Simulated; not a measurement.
**Ag(100) / 6.0 Å vacuum / Ag(100): current against voltage**

How far does the current of Ag(100) / 6.0 Å vacuum / Ag(100) stay linear?

Program: an electronic-structure code. Level of theory: plane-wave DFT, PBE, PAW files; density and current solved under bias between two reservoirs (Landauer), atoms on ideal sites; PAW set soft_1, in the first sound run; inputs show where later runs differ. Results are calculated unless marked as measured.

### 1. Set-up

The cell holds 24 atoms: 24 Ag. Its edges and angles: a = 2.889 Å, b = 2.889 Å, c = 64.948 Å, α = 90.0°, β = 90.0°, γ = 90.0°. It derives from Ag. Regions: left lead, 12 atoms (12 Ag); right lead, 12 atoms (12 Ag). Vacuum lies along c.

### 2. Current against voltage

The density is solved on a 7×7 mesh with one point along the slab's normal, since vacuum closes the cell; the transmission takes a finer 14×14 mesh, because tunnelling weighs small parts of the zone. The current is taken at 300 K, and the energy step of 0.036 eV resolves that Fermi function; the density is filled with the wider smearing of 0.1 eV, which the coarser mesh needs. The outer part of each lead acts as a reservoir.

File input.yaml:

```yaml
crystal:
  lattice:
    - [2.8893797293, 0.0, 0.0]
    - [0.0, 2.8893797293, 0.0]
    - [0.0, 0.0, 64.9482]
  atoms:
    - { symbol: Ag, position: [0.0, 0.0, 0.1077781986] }
    - { symbol: Ag, position: [0.5, 0.5, 0.1392355754] }
    - { symbol: Ag, position: [0.0, 0.0, 0.1706929522] }
    - { symbol: Ag, position: [0.5, 0.5, 0.202150329] }
    - { symbol: Ag, position: [0.0, 0.0, 0.2336077058] }
    - { symbol: Ag, position: [0.5, 0.5, 0.2650650826] }
    - { symbol: Ag, position: [0.0, 0.0, 0.2965224594] }
    - { symbol: Ag, position: [0.5, 0.5, 0.3279798362] }
    - { symbol: Ag, position: [0.0, 0.0, 0.359437213] }
    - { symbol: Ag, position: [0.5, 0.5, 0.3908945898] }
    - { symbol: Ag, position: [0.0, 0.0, 0.4223519666] }
    - { symbol: Ag, position: [0.5, 0.5, 0.4538093434] }
    - { symbol: Ag, position: [0.5, 0.5, 0.5461906566] }
    - { symbol: Ag, position: [0.0, 0.0, 0.5776480334] }
    - { symbol: Ag, position: [0.5, 0.5, 0.6091054102] }
    - { symbol: Ag, position: [0.0, 0.0, 0.640562787] }
    - { symbol: Ag, position: [0.5, 0.5, 0.6720201638] }
    - { symbol: Ag, position: [0.0, 0.0, 0.7034775406] }
    - { symbol: Ag, position: [0.5, 0.5, 0.7349349174] }
    - { symbol: Ag, position: [0.0, 0.0, 0.7663922942] }
    - { symbol: Ag, position: [0.5, 0.5, 0.797849671] }
    - { symbol: Ag, position: [0.0, 0.0, 0.8293070478] }
    - { symbol: Ag, position: [0.5, 0.5, 0.8607644246] }
    - { symbol: Ag, position: [0.0, 0.0, 0.8922218014] }
kpoints:
  mp_grid: { grid: [7, 7, 1] }
hamiltonian:
  xc: pbe
  pseudopotentials: { kind: paw, paw: { folder: soft_1 } }
scf:
  occupations: { method: fermi_dirac, width: 0.1 }
  max_iter: 80
output:
  current_voltage:
    leads: [[5, 7], [17, 19]]
    bias: [0.3, 0.6, 1.0, 1.5, 2.0]
    kmesh: [14, 14]
    de: 0.036
    electrode_ends: [11, 12]
  write_potential: true
  write_density: true
  volumetric_format: npy
  elf: true
```

Started as:

```bash
$ dft run input.yaml --threads 4 --pin off --max-ram 15360MiB --backend cpu --events-out ev --progress --plain --runs-dir out
```

Numbers of over 12 decimals in the logs are rounded to 6 here.

The log of the run:

```text
Engine: dft, aarch64-unknown-linux-gnu
Pseudopotentials: kind: paw
Pseudopotential: Ag, paw, valence charge 19, recommended cutoff 420 eV (normal), soft_1/Ag.paw
Functional definition: PBE
  parameter kappa = 0.804
  parameter beta = 0.066725
  exchange = pbe_x(kappa = kappa, mu = beta*pi^2/3)
  correlation = pbe_c(beta = beta)
Crystal: 24 atoms, lattice volume = 542.221 Å³
Basis set: ecut = 420 eV, 10541 PW (Γ)
Bands: 274, of which v1, the nominal top of the filled ones, is band 228 counted from 1 (227 counted from 0)
Symmetry: 16 space group operations
Space group: P4/mmm (ITA 123), of the structure as read, at distance tolerance 8.2e-5 Å
k-points: 10 of 49
Non-local potential: Ag, projectors of the file, l = 0: 3, l = 1: 2, l = 2: 2, l = 3: 1
PAW form: soft (Blöchl's): semilocal exchange-correlation on the pseudo side does not see the compensation charge
PAW one-centre angular grid: Ag, 590 points (default); XC on 64 Gauss nodes
Initial density: superposition of atomic densities (neutral atoms: chi_scale 0, normalization atom)
Initial wavefunctions: pseudopotential atomic-orbital guess
Functional: x = pbe(κ = 0.804, μ = 0.219515), c = pbe(β = 0.066725)
SCF iter   1: F=—  HF=-182178.788792 eV  |F-HF|=—  |Δ(HF+E_count)|=         —  Δρ=5.88e-2  dr2=2.06e1  ethr=3.10e-3  ⟨swp⟩=5.3  Hψ=8796  notcnv=0  defer=167
preconditioner: auto → LDOS  [metal: Δε(μ)=0.099 eV  Ē_g=9.817 eV  σ=0.100 eV  W_gap=0.24  n_scr=178 (ndim 8)  ℏωp=25.9 eV  f_vac=0.230  D(μ)=6.00/eV (n_scr^D=28)  β→1.0]
SCF iter   2: F=—  HF=-182183.754376 eV  |F-HF|=—  |Δ(HF+E_count)|=    4.97e0  Δρ=8.63e-2  dr2=3.31e1  ethr=3.10e-3  ⟨swp⟩=2.6  Hψ=5755  notcnv=0  defer=316
SCF iter   3: F=—  HF=-182173.504433 eV  |F-HF|=—  |Δ(HF+E_count)|=    1.02e1  Δρ=1.58e-2  dr2=9.68e-1  ethr=3.10e-3  ⟨swp⟩=2.5  Hψ=5074  notcnv=0  defer=312
SCF iter   4: F=—  HF=-182173.247538 eV  |F-HF|=—  |Δ(HF+E_count)|=   2.57e-1  Δρ=1.07e-3  dr2=6.57e-3  ethr=2.12e-4  ⟨swp⟩=2.7  Hψ=5161  notcnv=0  defer=318
SCF iter   5: F=—  HF=-182173.248222 eV  |F-HF|=—  |Δ(HF+E_count)|=   6.84e-4  Δρ=6.70e-4  dr2=2.36e-3  ethr=1.44e-6  ⟨swp⟩=2.9  Hψ=5478  notcnv=0  defer=318
SCF iter   6: F=—  HF=-182173.247726 eV  |F-HF|=—  |Δ(HF+E_count)|=   4.96e-4  Δρ=1.36e-4  dr2=1.39e-4  ethr=5.18e-7  ⟨swp⟩=2.0  Hψ=3951  notcnv=0  defer=318
SCF iter   7: F=—  HF=-182173.247773 eV  |F-HF|=—  |Δ(HF+E_count)|=   4.69e-5  Δρ=4.73e-5  dr2=2.31e-5  ethr=3.04e-8  ⟨swp⟩=2.1  Hψ=3958  notcnv=0  defer=318
SCF iter   8: F=—  HF=-182173.247418 eV  |F-HF|=—  |Δ(HF+E_count)|=   3.55e-4  Δρ=1.85e-5  dr2=2.05e-6  ethr=5.06e-9  ⟨swp⟩=2.0  Hψ=3834  notcnv=0  defer=318
SCF iter   9: F=—  HF=-182173.247418 eV  |F-HF|=—  |Δ(HF+E_count)|=   3.57e-7  Δρ=5.75e-6  dr2=1.98e-7  ethr=4.49e-10  ⟨swp⟩=2.3  Hψ=3992  notcnv=0  defer=318
SCF iter  10: F=-182173.247418 eV  HF=-182173.247418 eV  |F-HF|=1.64e-8  |Δ(HF+E_count)|=   3.18e-8  Δρ=2.29e-6  dr2=2.59e-8  ethr=2.19e-11  ⟨swp⟩=12.3  Hψ=12312  notcnv=0
SCF 1 converged in 10 iterations: F = -182173.247418 eV  dr2 = 2.59e-8
  greatest PAW one-centre occupation: 1.001 electrons in one spin orbital (limit 2), on the Ag atom at site 21 (counted from 0), in its partial waves of l = 0
bias +0 V, iteration  1: dr2 5.24e-2 eV, mean Fermi level 12.0031 eV
bias +0 V, iteration  2: dr2 6.80e-3 eV, mean Fermi level 11.9980 eV
bias +0 V, iteration  3: dr2 4.73e-4 eV, mean Fermi level 12.0002 eV
bias +0 V, iteration  4: dr2 4.89e-5 eV, mean Fermi level 12.0008 eV
bias +0 V, iteration  5: dr2 1.99e-6 eV, mean Fermi level 12.0010 eV
bias +0 V, iteration  6: dr2 2.18e-7 eV, mean Fermi level 12.0012 eV
bias +0 V, iteration  7: dr2 2.65e-8 eV, mean Fermi level 12.0013 eV
bias +0.3 V, iteration  1: dr2 1.19e1 eV, mean Fermi level 12.0084 eV
bias +0.3 V, iteration  2: dr2 2.34e0 eV, mean Fermi level 12.0012 eV
bias +0.3 V, iteration  3: dr2 1.61e-3 eV, mean Fermi level 12.0014 eV
bias +0.3 V, iteration  4: dr2 4.34e-4 eV, mean Fermi level 12.0009 eV
bias +0.3 V, iteration  5: dr2 1.30e-5 eV, mean Fermi level 12.0010 eV
bias +0.3 V, iteration  6: dr2 1.25e-6 eV, mean Fermi level 12.0010 eV
bias +0.3 V, iteration  7: dr2 5.15e-8 eV, mean Fermi level 12.0010 eV
bias +0.6 V, iteration  1: dr2 1.09e-5 eV, mean Fermi level 12.0007 eV
bias +0.6 V, iteration  2: dr2 8.01e-7 eV, mean Fermi level 12.0006 eV
bias +0.6 V, iteration  3: dr2 1.81e-7 eV, mean Fermi level 12.0006 eV
bias +0.6 V, iteration  4: dr2 3.62e-9 eV, mean Fermi level 12.0006 eV
bias +1 V, iteration  1: dr2 6.95e-5 eV, mean Fermi level 11.9999 eV
bias +1 V, iteration  2: dr2 1.12e-5 eV, mean Fermi level 11.9998 eV
bias +1 V, iteration  3: dr2 2.01e-7 eV, mean Fermi level 11.9998 eV
bias +1 V, iteration  4: dr2 1.88e-7 eV, mean Fermi level 11.9998 eV
bias +1 V, iteration  5: dr2 2.56e-9 eV, mean Fermi level 11.9998 eV
bias +1.5 V, iteration  1: dr2 1.93e-3 eV, mean Fermi level 11.9983 eV
bias +1.5 V, iteration  2: dr2 2.46e-4 eV, mean Fermi level 11.9982 eV
bias +1.5 V, iteration  3: dr2 3.72e-6 eV, mean Fermi level 11.9982 eV
bias +1.5 V, iteration  4: dr2 1.90e-6 eV, mean Fermi level 11.9982 eV
bias +1.5 V, iteration  5: dr2 4.14e-8 eV, mean Fermi level 11.9982 eV
bias +2 V, iteration  1: dr2 2.88e-4 eV, mean Fermi level 11.9969 eV
bias +2 V, iteration  2: dr2 7.12e-5 eV, mean Fermi level 11.9969 eV
bias +2 V, iteration  3: dr2 5.33e-6 eV, mean Fermi level 11.9969 eV
bias +2 V, iteration  4: dr2 1.88e-7 eV, mean Fermi level 11.9969 eV
bias +2 V, iteration  5: dr2 3.22e-8 eV, mean Fermi level 11.9969 eV
transmission: 130 of 1224 steps passed
transmission: 250 of 1224 steps passed
[...]
transmission: 1224 of 1224 steps passed
WARN: The output density's exchange-correlation potential varies sharply where the density is thin. Do not read a vacuum level from v_tot or v_xc, or from such a field of the output density. On a cell that repeats whose density bears no net charge and no dipole along the vacuum's axis use v_es (v_loc + v_h of the components); under efield.dipole_correction with no amplitude use v_es + v_field, which holds any externa [...]
SCF converged after 10 iterations
Free energy (F): -182173.247418 eV
Harris-Foulkes:  -182173.247418 eV  (|F-HF|=1.64e-8)
Internal energy: -182173.065151 eV  (E = F + TS)
E sigma→0 (E₀):  -182173.156285 eV
Entropy (-TS):   -0.182267 eV (-7.594 meV/atom)
Fermi energy:    11.989952 eV
--- Per-component energies (eV) ---
  E_band       = -8049.375964
  E_kinetic    = 11228.425311
  E_local      = -699460.254777  (includes V_loc(G=0)·N_el)
  E_nonlocal   = 762.038599
  E_hartree    = 348129.359228
  E_xc         = -3816.998028
  E_vxc        = -4831.092668  (∫ρ·V_xc dr)
  E_paw        = -94931.810006  (= ΣΔE_a)
  E_vpaw       = -12007.182851  (= ΣTr[D̂ρ^β])
  E_aug_tail   = 0.008930  (compensation charges beyond the density's cutoff)
  E_ewald      = 255916.165591
  E_smearing   = -0.182267  (= −TS)
  E_closure    = -0.000000  (closes the sum)
  Σ components = -182173.247418   (vs F -182173.247418, Δ=0.00e0)
--- Band table (eV; the first three rows and the last of 10) ---
  k-point 0: bands = [... 224 lower, 9.1430, 9.1430, 9.1969, 9.1969, 9.1970, 9.1970, 9.3088, 9.3280, ... 42 higher]
  k-point 1: bands = [... 224 lower, 9.1591, 9.1591, 9.1616, 9.1616, 9.3734, 9.3884, 10.1285, 10.1525, ... 42 higher]
  k-point 2: bands = [... 224 lower, 9.0885, 9.0885, 9.5915, 9.6014, 10.4281, 10.4440, 11.3739, 11.4009, ... 42 higher]
  k-point 9: bands = [... 224 lower, 14.2371, 14.2373, 14.6560, 14.6569, 14.8509, 14.8570, 15.2531, 15.2551, ... 42 higher]
--- Current–voltage curve ---
  leads      : [5, 7] from 7.00 to 29.47 and [17, 19] from 35.47 to 57.95 Å, reservoirs outside 21.30 and 43.65
  electrodes : end at 29.47 and 35.47 Å
  density    : 296 bands, filled at a thermal energy of 1.000e-1 eV; current at 300 K
  bias (V)   current (A)   every other point   every other energy   edges, levels   drop (V)   electrons moved   misfit (meV)   iterations
        +0      0.0000e0            0.0000e0             0.0000e0        0.0000e0     +0.000            0.00e0           89.7   7
      +0.3     2.6916e-7           2.7055e-7            2.6921e-7      1.4939e-12     +0.296           4.33e-3           89.5   7
      +0.6     5.4736e-7           5.5081e-7            5.4740e-7      1.9640e-12     +0.592           8.67e-3           89.3   4
        +1     9.5145e-7           9.5733e-7            9.5146e-7      7.2224e-12     +0.985           1.44e-2           89.0   5
      +1.5     1.5677e-6           1.5973e-6            1.5677e-6      3.3636e-10     +1.474           2.13e-2           88.9   5
        +2     2.2851e-6           2.0655e-6            2.2858e-6      9.0047e-12     +1.965           2.82e-2           88.2   5
  At 0 V the conductance is 8.9405e-7 S, 1.0709e13 S/m².
```

The job ended after 11 min (4 threads of Arm Neoverse V2, shared host; peak memory 4.8 GiB).

Numbers from this step:

* free energy: -182173.2474 eV
* energy at zero smearing: -182173.1563 eV
* Fermi energy: 11.99 eV
* conductance at 0 V: 1.07e13 S/m²
* conductance at 0 V per cell: 0.01154 G₀
* current at 0.3 V: 2.69e-7 A
* voltage drop at 0.3 V: 0.2958 V
* current at 0.6 V: 5.47e-7 A
* voltage drop at 0.6 V: 0.5917 V
* current at 1 V: 9.51e-7 A
* voltage drop at 1 V: 0.9854 V
* current at 1.5 V: 1.57e-6 A
* voltage drop at 1.5 V: 1.474 V
* current at 2 V: 2.29e-6 A
* voltage drop at 2 V: 1.965 V
* cell area: 8.349 Å²

Cell area 8.349 Å². Current through one cell, I against bias:

```csv
bias (V),"current through one cell, I (μA)"
0.000,0
0.300,0.269
0.600,0.547
1.000,0.951
1.500,1.57
2.000,2.29
```

Curves for up to five of the biases; the window between the two Fermi levels is ±V/2. The transmission per spin, zone mean by energy, zero at the mean Fermi level; read off at these points:

```csv
energy (eV),0 V,0.3 V,0.6 V,1.5 V,2 V
-1.2,-,-,-,-,0.00325
-1.0,-,-,-,0.00387,0.00392
-0.8,-,-,-,0.00477,0.00467
-0.6,-,-,-,0.00590,0.00587
-0.4,-,0.00729,0.00736,0.00728,0.00731
-0.2,0.00917,0.00917,0.00917,0.00914,0.00905
0.0,0.0115,0.0115,0.0115,0.0115,0.0116
0.2,0.0144,0.0145,0.0145,0.0146,0.0149
0.4,-,0.0184,0.0184,0.0187,0.0195
0.6,-,-,-,0.0248,0.0245
0.8,-,-,-,0.0304,0.0361
1.0,-,-,-,0.0451,0.0355
1.2,-,-,-,-,0.0312
```

Open channels of the leads at 0 V, zone mean against energy, zero at the Fermi level:

```csv
energy (eV),channels left,channels right
-0.288,0.923,0.923
-0.252,0.923,0.923
-0.216,0.923,0.923
-0.180,0.923,0.923
-0.144,0.883,0.883
-0.108,0.883,0.883
-0.072,0.883,0.883
-0.036,0.923,0.923
0.000,0.923,0.923
0.036,0.923,0.923
0.072,0.923,0.923
0.108,0.923,0.923
0.144,0.883,0.883
0.180,0.883,0.883
0.216,0.923,0.923
0.252,0.923,0.923
0.288,0.923,0.923
```

Table of Hartree potential energy less that at 0 V, planar mean by z:

```
z (Å)  0.3 V (eV)  0.6 V (eV)  1 V (eV)  1.5 V (eV)  2 V (eV)
  0.0      5.5e-4     0.00148   0.00106    -0.00178  -0.00528
  2.5      0.0696       0.140     0.234       0.349     0.462
  5.0       0.135       0.271     0.452       0.677     0.900
  7.5       0.149       0.299     0.498       0.745     0.993
 10.0       0.150       0.299     0.498       0.746     0.995
 12.5       0.149       0.299     0.498       0.746     0.994
 15.0       0.149       0.298     0.497       0.743     0.990
 17.5       0.149       0.297     0.494       0.740     0.985
 20.0       0.148       0.296     0.493       0.737     0.983
 22.5       0.148       0.296     0.492       0.737     0.982
 25.0       0.148       0.296     0.493       0.738     0.984
 27.5       0.147       0.295     0.491       0.735     0.979
 30.0       0.149       0.298     0.497       0.743     0.991
 32.5    -0.00182    -0.00166   0.00447      0.0220    0.0411
 35.0      -0.150      -0.299    -0.498      -0.741    -0.986
 37.5      -0.148      -0.296    -0.493      -0.736    -0.979
 40.0      -0.149      -0.298    -0.496      -0.741    -0.987
 42.5      -0.148      -0.296    -0.492      -0.735    -0.980
 45.0      -0.148      -0.295    -0.492      -0.737    -0.983
 47.5      -0.148      -0.296    -0.494      -0.740    -0.988
 50.0      -0.150      -0.300    -0.500      -0.750     -1.00
 52.5      -0.150      -0.301    -0.502      -0.755     -1.01
 55.0      -0.150      -0.301    -0.501      -0.753     -1.00
 57.5      -0.150      -0.300    -0.499      -0.751     -1.00
 60.0      -0.134      -0.269    -0.449      -0.676    -0.904
 62.5     -0.0672      -0.135    -0.227      -0.345    -0.463
```

ELF in the ca plane at fractional y = 0.000, with atoms of Ag within 0.2 Å of it. It is the smooth field of the valence electrons, not physical close to the nuclei.

Ten even steps from '0' (0.00) to '9' (0.80), each cell a mean:
```
22222246875222222468753211123578642110000000
22222235553222222245542221122455432100000000
22222222322222222223322222222233221100000000
22222222222222222222222222222222211100000000
22222222222222222222222222222222221100000000
22222223442222222234432222222344321100000000
22222246764222222356652221123566532100000000
22222257985222222469863211123699642110000000
```
Columns run along c (16.0 Å, from fractional 0.72 to 0.97 of the cell), rows up along a (2.9 Å). Atoms in or near the plane, at fractional coordinates: Ag at (0.77, 0.00), Ag at (0.83, 0.00), Ag at (0.89, 0.00).

Electrostatic potential energy in the ca plane at fractional y = 0.000, with atoms of Ag within 0.2 Å of it. With pseudopotentials it is smooth inside the atoms' cores, unlike the true potential.

Values in eV, 5 rows by 16 columns, each cell a mean:
```
 13  14  -8 -11  12  14  -6 -11  10  15  -3 -11   8  16  16  16
 13  13   6   3  13  13   8   2  13  13   9   1  14  16  16  16
 13  13  13  12  13  13  13  12  14  13  13  12  15  16  16  16
 13  14   0  -5  13  14   3  -6  13  14   5  -7  12  16  16  16
 13  14  -8  -8  11  14  -7  -7   9  15  -5  -6   7  16  16  16
```
Columns run along c (16.0 Å, from fractional 0.72 to 0.97 of the cell; values clipped at the 3rd and 97th percentile), rows up along a (2.9 Å). Atoms in or near the plane, at fractional coordinates: Ag at (0.77, 0.00), Ag at (0.83, 0.00), Ag at (0.89, 0.00).

Valence density in the ca plane at fractional y = 0.000, with atoms of Ag within 0.2 Å of it. It is the smooth field of the valence electrons, not physical close to the nuclei.

Values in e/Å³, 5 rows by 16 columns, each cell a mean:
```
 0  0  4  7  0  0  3  8  0  0  2  9  0  0  0  0
 0  0  1  1  0  0  0  1  0  0  0  1  0  0  0  0
 0  0  0  0  0  0  0  0  0  0  0  0  0  0  0  0
 0  0  1  2  0  0  1  2  0  0  1  2  0  0  0  0
 0  0  6 10  0  0  5 12  0  0  3 13  0  0  0  0
```
Columns run along c (16.0 Å, from fractional 0.72 to 0.97 of the cell), rows up along a (2.9 Å). Atoms in or near the plane, at fractional coordinates: Ag at (0.77, 0.00), Ag at (0.83, 0.00), Ag at (0.89, 0.00).

The biased cycles converged, and the potential of a lead differs from one period to the next by at most 90 meV, more than the few hundredths of an eV wanted.

By hand: at 2 V the transmission averages 0.0147 per spin between −V/2 and V/2, so I ≈ G0 T V = 7.748×10⁻⁵ S × 0.0147 × 2 V = 2.3e-6 A, against 2.3e-6 A from the program's sum.

### 3. Slope of the curve

This step: plane-wave DFT, PBE, PAW files; density and current solved under bias between two reservoirs (Landauer), differences of the sweep; PAW set soft_1.

Table of dI/dV by differences by bias:

```
bias (V)  dI/dV by differences (G0 a cell)
   0.150                            0.0116
   0.450                            0.0120
   0.800                            0.0130
   1.250                            0.0159
   1.750                            0.0185
```

(Continued in part 2 of 2.)

[Logs are printed without paths, hosts, clocks, repeated set-up lines and the standing remarks that a program may print on its own settings, such as how far it seeks lower states.]

[Hosts, paths, dates, database ids (printed as entryN), source tags and the programs' standing remarks are cut or masked in the printed files.]
